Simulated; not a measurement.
# Simulated STM of 1T-MnI2, 2 layers, AB, part 3 of 4

Aim: Tersoff-Hamann images and vacuum spectra of 1T-MnI2, 2 layers, AB.

Plane-wave DFT, PBE-D3(BJ), built-in PAW (the session's first sound run).

So far. Step 2 (Relaxation): The lattice constant a goes from 3.798 to 4.075 Å.

**3. Band densities for the images (continued)**

Level of this step: plane-wave DFT, PBE-D3(BJ), built-in PAW; Tersoff-Hamann images.

Spin density in the ca plane at fractional y = 0.000, with atoms of Mn and I within 0.2 Å of it.

Values in e/Å³, 6 rows by 16 columns, each cell a mean:
```
 0.0  0.0  0.0  0.0  0.0  0.0  0.0  0.0  1.4  1.4  0.0  0.0  0.0  0.0  0.0  0.0
 0.0  0.0  0.0  0.0  0.0  0.0  0.0  0.0  0.1  0.1  0.0  0.0  0.0  0.0  0.0  0.0
 0.0  0.0  0.0  0.0  0.0  0.0  0.0  0.0  0.0  0.0  0.0  0.0  0.0  0.0  0.0 -0.1
 0.0  0.0  0.0  0.0  0.0  0.0  0.0  0.0  0.0  0.0  0.0  0.0  0.0  0.0  0.0  0.0
 0.0  0.0  0.0  0.0  0.0  0.0  0.0  0.0  0.2  0.2  0.0  0.0  0.0  0.0  0.0  0.0
 0.0  0.0  0.0  0.0  0.0  0.0  0.0  0.0  2.2  2.2  0.0  0.0  0.0  0.0  0.0  0.0
```
Columns run along c (16.0 Å, from fractional 0.05 to 0.64 of the cell), rows up along a (4.1 Å). Atoms in or near the plane, at fractional coordinates: Mn at (0.38, 0.00), I at (0.56, 0.00).

Band density in the ca plane at fractional y = 0.000, with atoms of Mn and I within 0.2 Å of it.

Ten steps, logarithmic in the rise over the least value, from '0' (0.00 Å⁻³) to '9' (0.28 Å⁻³), each cell a mean:
```
00000000000000000000002798400000000012321100
00000000000000000000001455300000000133433100
00000000000000000011110111001111000123432100
00000000000000000123321000012321000012221000
00000000000000000123331000123332100001100000
00000000000000000133332000123332100000000000
00000000000000000123321000123332100011110000
00000000000000000112210000012221000123332000
00000000000000000011101233100110000134443100
00000000000000000000002677400000000123432100
00000000000000000000001799300000000001310000
```
Columns run along c (16.0 Å, from fractional 0.05 to 0.64 of the cell), rows up along a (4.1 Å). Atoms in or near the plane, at fractional coordinates: Mn at (0.38, 0.00), I at (0.56, 0.00).

Band density in the ca plane at fractional y = 0.000, with atoms of Mn and I within 0.2 Å of it.

Values in units of 1e-1 Å⁻³, 6 rows by 16 columns, each cell a mean:
```
0.0 0.0 0.0 0.0 0.0 0.0 0.0 0.0 2.6 2.6 0.0 0.0 0.2 0.7 0.7 0.3
0.0 0.0 0.0 0.0 0.0 0.0 0.1 0.2 0.1 0.1 0.2 0.1 0.1 0.5 0.5 0.1
0.0 0.0 0.0 0.0 0.0 0.0 0.3 0.5 0.1 0.1 0.5 0.3 0.0 0.1 0.1 0.0
0.0 0.0 0.0 0.0 0.0 0.0 0.2 0.4 0.1 0.1 0.4 0.2 0.0 0.1 0.1 0.0
0.0 0.0 0.0 0.0 0.0 0.0 0.1 0.1 0.3 0.3 0.1 0.1 0.1 0.6 0.6 0.1
0.0 0.0 0.0 0.0 0.0 0.0 0.0 0.0 4.1 4.0 0.0 0.0 0.2 0.7 0.7 0.3
```
Columns run along c (16.0 Å, from fractional 0.05 to 0.64 of the cell), rows up along a (4.1 Å). Atoms in or near the plane, at fractional coordinates: Mn at (0.38, 0.00), I at (0.56, 0.00).

Over the biases and setpoints the corrugation runs from 0.070 to 0.98 Å.

**4. Another functional: hamiltonian.xc = "r2scan"**

This step: plane-wave DFT, r2SCAN, built-in PAW; Tersoff-Hamann images, but for the change named below.

The geometry is kept and the functional is r2SCAN; other changes against the main runs: but for the change named below files, cutoff 420 → 500 and no dispersion term, which doesn't act on the electrons.

Contents of input.yaml:

```yaml
crystal:
  lattice:
    - [4.0746048676, 0.0, 0.0]
    - [-2.0373024338, 3.5287113258, 0.0]
    - [0.0, 0.0, 27.0847385641]
  atoms:
    - { symbol: I, position: [0.6666666667, 0.3333333333, 0.3138298706], spin: 0.11 }
    - { symbol: Mn, position: [0.0, 0.0, 0.3753182402], spin: 4.43 }
    - { symbol: I, position: [0.3333333333, 0.6666666667, 0.436621387], spin: 0.11 }
    - { symbol: I, position: [0.0, 0.0, 0.5633786134], spin: -0.11 }
    - { symbol: Mn, position: [0.3333333333, 0.6666666667, 0.6246817658], spin: -4.43 }
    - { symbol: I, position: [0.6666666667, 0.3333333333, 0.6861701294], spin: -0.11 }
magnetization:
  spin_polarized: true
kpoints:
  mp_grid: { grid: [18, 18, 1] }
hamiltonian:
  xc: r2scan
scf:
  occupations: { method: fermi_dirac, width: 0.05 }
  convergence: { dr2_threshold: 1.0e-09 }
  n_extra_bands: 13
efield:
  axis: 3
  dipole_correction: true
  ramp_position: 0.97
  ramp_width: 0.06
output:
  band_densities: [{ e_range: [-2.0, 0] }, { e_range: [0, 2.0] }]
  write_potential: true
  write_density: true
  volumetric_format: npy
```

Launch:

```bash
$ dft run input.yaml --threads 4 --pin off --max-ram 6144MiB --backend cpu --events-out ev --progress --plain --runs-dir out
```

Numbers of over 12 decimals in the logs are rounded to 6 here.

What it wrote:

```text
[...]
Crystal: 6 atoms, lattice volume = 389.427 Å³
Basis set: ecut = 500 eV, 9945 PW (Γ), exchange–correlation on 120×120×800 points (64 copies of the dense FFT grid, shifted against one another)
Bands: 62, of which v1, the nominal top of the filled ones, is band 49 counted from 1 (48 counted from 0)
Symmetry: 6 space group operations
k-points: 37 of 324 (time reversal used)
[...]
Starting moments: Σ|m| = 9.3 μB on 6 of 6 sites
[...]
SCF iter  17: F=-37924.966101 eV  HF=-37924.966101 eV  |F-HF|=7.28e-11  |Δ(HF+E_count)|=  1.75e-10  Δρ=1.69e-8 (↑1.68e-8 ↓1.69e-8)  dr2=2.81e-11  dr2_τ=1.56e-14  dr2_m=1.79e-13  M=0.000 μB ∫|m|=9.988 μB  ethr=1.00e-12  p=0.000 e·Å  D=4.72e-8 V/Å  ΔV_dip=-0.00 eV  dr2_dipole=1.62e-14  V_vac-E_F(+/−)=4.81/4.81 eV  ⟨swp⟩=3.4  Hψ=10899  notcnv=0
SCF 1 converged in 17 iterations: F = -37924.966101 eV  dr2 = 2.81e-11
[...]
SCF converged after 17 iterations
[...]
Magnetization: 0.0000 μB (49.0000 up, 49.0000 down)
Absolute magnetization: 9.9867 μB (∫|ρ↑−ρ↓|, with the PAW one-centre terms)
[...]
Per-site moments (μB) at R_I (Å): [(0.086623, 1.188951), (4.539851, 1.187756), (0.084776, 1.187756), (-0.084776, 1.187756), (-4.539851, 1.187756), (-0.086623, 1.188951)]
Free energy (F): -37924.966101 eV
[...]
Internal energy: -37924.966101 eV  (E = F + TS)
E sigma→0 (E₀):  -37924.966101 eV
Fermi energy:    1.495046 eV
Dipole field:    D = -0.000000 V/Å  (p = -0.000000 e·Å, saw-weighted, corrected)
Work function:   Φ+ = 4.8125 eV   Φ− = 4.8125 eV
[...]
--- Band table (eV; the first three rows and the last of 74) ---
  k-point 0 ↑: bands = [... 45 lower, -0.2094, -0.2094, 0.5206, 0.5206, 2.8989, 2.8989, 3.0198, 3.8857, ... 9 higher]
  k-point 1 ↑: bands = [... 45 lower, -0.3573, -0.2490, 0.4030, 0.5045, 2.9006, 2.9328, 3.0541, 3.8179, ... 9 higher]
  k-point 2 ↑: bands = [... 45 lower, -0.4942, -0.3578, 0.1204, 0.4635, 2.8757, 3.0221, 3.1515, 3.6928, ... 9 higher]
  k-point 36 ↓: bands = [... 45 lower, -1.4811, -1.4602, -0.2325, -0.2304, 3.1615, 3.3419, 3.3483, 3.7520, ... 9 higher]
--- Band densities, each state counted as filled ---
  window                                       electrons  max residual (eV)  cut levels
  e_range: [-2, 0]                   2.216049 + 2.216049             1.4e-6           0
  e_range: [0, 2]                    3.000000 + 3.000000             3.3e-4           0
```

It took 7 min on 4 threads of Arm Neoverse N1, shared host; peak memory 3.2 GiB; 28 min of CPU time.

Numbers from this step:

* site moments: 0.08662, 4.540, 0.08478, -0.08478, -4.540, -0.08662 μB
* gap on the k-mesh: 1.966 eV
* dipole along the normal: -1.62e-7 e·Å
* decay constant at -2 V: 1.448 Å⁻¹
* decay constant at +2 V: 1.026 Å⁻¹
* ionisation energy, upper face: 5.787 eV
* electron affinity, upper face: 3.821 eV

Tip height over the top atom over a1 and a2. Constant current at the density 2.998e-04 e/Å^3, sample bias -2 V.

Ten even steps from '_' (2.00 Å) to '@' (2.81 Å), each cell a mean:
```
____....::::----====++++++++****++++++++====----::....______
........::::------========++++++========----::::..........__
....::::::::::::------------------------::::::::::::........
--::::::::::::::::::::::::::::::::::::::::::::::------------
--------::::::....................::::::--------============
======----::::....__________....::::----======++++++++++++++
++++====--::::..____________..::----====++++**************++
**++++==--::::..__________..::--====++++****############****
****++==--::::..______..::----==++****########%%%%%%########
****++==--::::..__....::--==++++**######%%%%%%%%%%%%%%%%####
****++==--::::......::--==++****####%%%%%%@@@@@@@@%%%%%%####
****++==--::::..::::--==++**####%%%%%%@@@@@@@@@@@@@@%%%%%%##
**++++==--::::::::--==++**####%%%%@@@@@@@@@@@@@@@@@@%%%%####
**++==--::::::::--==++****##%%%%@@@@@@@@@@@@@@@@@@@@%%%%####
++==----::::::--==++++**##%%%%@@@@@@@@@@@@@@@@@@@@%%%%####**
++==--::::::----==++**####%%%%@@@@@@@@@@@@@@@@@@@@%%%%##**++
==--::::::::--==++++**####%%%%@@@@@@@@@@@@@@@@%%%%####**++++
--::....::::--==++****##%%%%%%@@@@@@@@@@@@@@%%%%####**++++==
::......::::--==++****####%%%%%%%%@@@@%%%%%%%%####**++====--
..____..::::--==++****######%%%%%%%%%%%%######****++==--::..
______..::::--==++++****##################****++====--::..__
______..::::--====++++******######********++++==----::..____
```
Columns: a1 from 0 to 0.967; rows upwards: a2 from 0 to 0.967.

Tip height over the top atom over a1 and a2. Constant current at the density 1.898e-04 e/Å^3, sample bias -2 V, tip polarisation 0.4 along the up spin.

Ten even steps from '_' (1.99 Å) to '@' (2.81 Å), each cell a mean:
```
____....::::----====++++++********++++++====----::....______
........::::------======++++++++========----::::::..........
::::::::::::::------------==------------::::::::::::::::::::
--::::::::::::::::::::::::::::::::::::::::::::::------------
==------::::::::..................::::::--------============
======----::::....__________....::::----======++++++++++++++
++++====--::::..__________....::----====++++****************
**++++==--::::..________....::--====++******############****
****++==--::::..______..::----==++****########%%%%%%########
****++==--::::..__....::--==++++**####%%%%%%%%%%%%%%%%%%####
****++==--::::......::--==++****####%%%%%%@@@@@@@@%%%%%%%%##
****++==--::::..::::--==++**####%%%%@@@@@@@@@@@@@@@@%%%%%%##
**++++==--::::::::--==++**####%%%%@@@@@@@@@@@@@@@@@@%%%%####
**++==--::::::::--==++**####%%%%@@@@@@@@@@@@@@@@@@@@%%%%####
++====--::::::--==++****##%%%%@@@@@@@@@@@@@@@@@@@@%%%%####**
++==--::::::----==++**####%%%%@@@@@@@@@@@@@@@@@@@@%%%%##****
==--::::::::--==++****##%%%%%%@@@@@@@@@@@@@@@@%%%%%%##****++
--::....::::--==++****##%%%%%%@@@@@@@@@@@@@@%%%%####**++++==
::......::::--==++****####%%%%%%@@@@@@%%%%%%%%####**++====--
..____..::::--==++****####%%%%%%%%%%%%%%######****++==--::::
______..::::--==++++****##################****++====--::....
______..::::--====++********######********++++==----::..____
```
Columns: a1 from 0 to 0.967; rows upwards: a2 from 0 to 0.967.

Tip height over the top atom over a1 and a2. Constant current at the density 1.485e-04 e/Å^3, sample bias +2 V.

Ten even steps from '0' (2.10 Å) to '9' (2.82 Å), each cell a mean:
```
111122233444455544443332211111
111122223333333333332222111111
221112222222222222222222222222
222221111111111111111222222222
332221111000000111122233333333
433221100000000011223344444444
443321100000000122334555555555
544321100000001233455666666665
554321100000112345566777777766
654321100001233456677888888776
654321100112345567788888888776
654321111123456778899999988876
544321112234567788999999998876
543221122345677889999999988776
443221223456678899999999988765
432212234456778999999999887665
322112234566788999999998876654
221122334567788899999887766543
211122344566778888888877655432
111122344566777788777766544322
111122334556667777666554433211
111122334455566666555443322111
```
Columns: a1 from 0 to 0.967; rows upwards: a2 from 0 to 0.967.

Tip height over the top atom over a1 and a2. Constant current at the density 2.065e-04 e/Å^3, sample bias +2 V, tip polarisation 0.4 along the up spin.

Ten even steps from '_' (2.10 Å) to '@' (2.82 Å), each cell a mean:
```
........::::::----========++++++========------::::..........
..........::::::------------------------::::::::............
::::......::::::::::::::::::::::::::::::::::....::::::::::::
::::::::::................................::::::::::::::::::
----::::::........____________..........::::----------------
==----::::....__________________....::::----================
====----::....________________..::::----==++++++++++++++++++
++====--::....______________..::----==++++****************++
++++==--::....__________....::--==++++****##############****
**++==--::....________..::----==++****####%%%%%%%%%%%%####**
**++==--::....____....::--==++++**####%%%%%%%%%%%%%%%%####**
**++==--::..........::--==++**####%%%%@@@@@@@@@@@@%%%%%%##**
++====--::......::::--==++**####%%%%@@@@@@@@@@@@@@@@%%%%##**
++==--::::....::::--==++**####%%%%@@@@@@@@@@@@@@@@%%%%####**
====--::::..::::--==++****##%%%%@@@@@@@@@@@@@@@@@@%%%%##**++
==--::::..::::--====++**####%%@@@@@@@@@@@@@@@@@@%%%%##****++
--::::....::::--==++****##%%%%@@@@@@@@@@@@@@@@%%%%##****++==
::::....::::----==++**####%%%%%%@@@@@@@@@@%%%%####****++==--
::......::::--====++****####%%%%%%%%%%%%%%%%####**++++==--::
........::::--====++****########%%%%########****++====--::::
........::::----==++++******##########****++++====----::....
........::::----====++++++**********++++++====----::::......
```
Columns: a1 from 0 to 0.967; rows upwards: a2 from 0 to 0.967.

Site moment by atom:

| atom | site moment (μB) |
| --- | --- |
| I1 | 0.09 |
| Mn2 | 4.54 |
| I3 | 0.08 |
| I4 | -0.08 |
| Mn5 | -4.54 |
| I6 | -0.09 |

The gap is 1.97 eV, with the valence edge 5.79 eV and the conduction edge 3.82 eV under the upper vacuum level.

(Part 3 of 4 ends here.)

[Logs are printed without paths, hosts, clocks, repeated set-up lines and the standing remarks that a program may print on its own settings, such as how far it seeks lower states.]

[Hosts, paths, dates, database ids (printed as entryN), source tags and the programs' standing remarks are cut or masked in the printed files.]
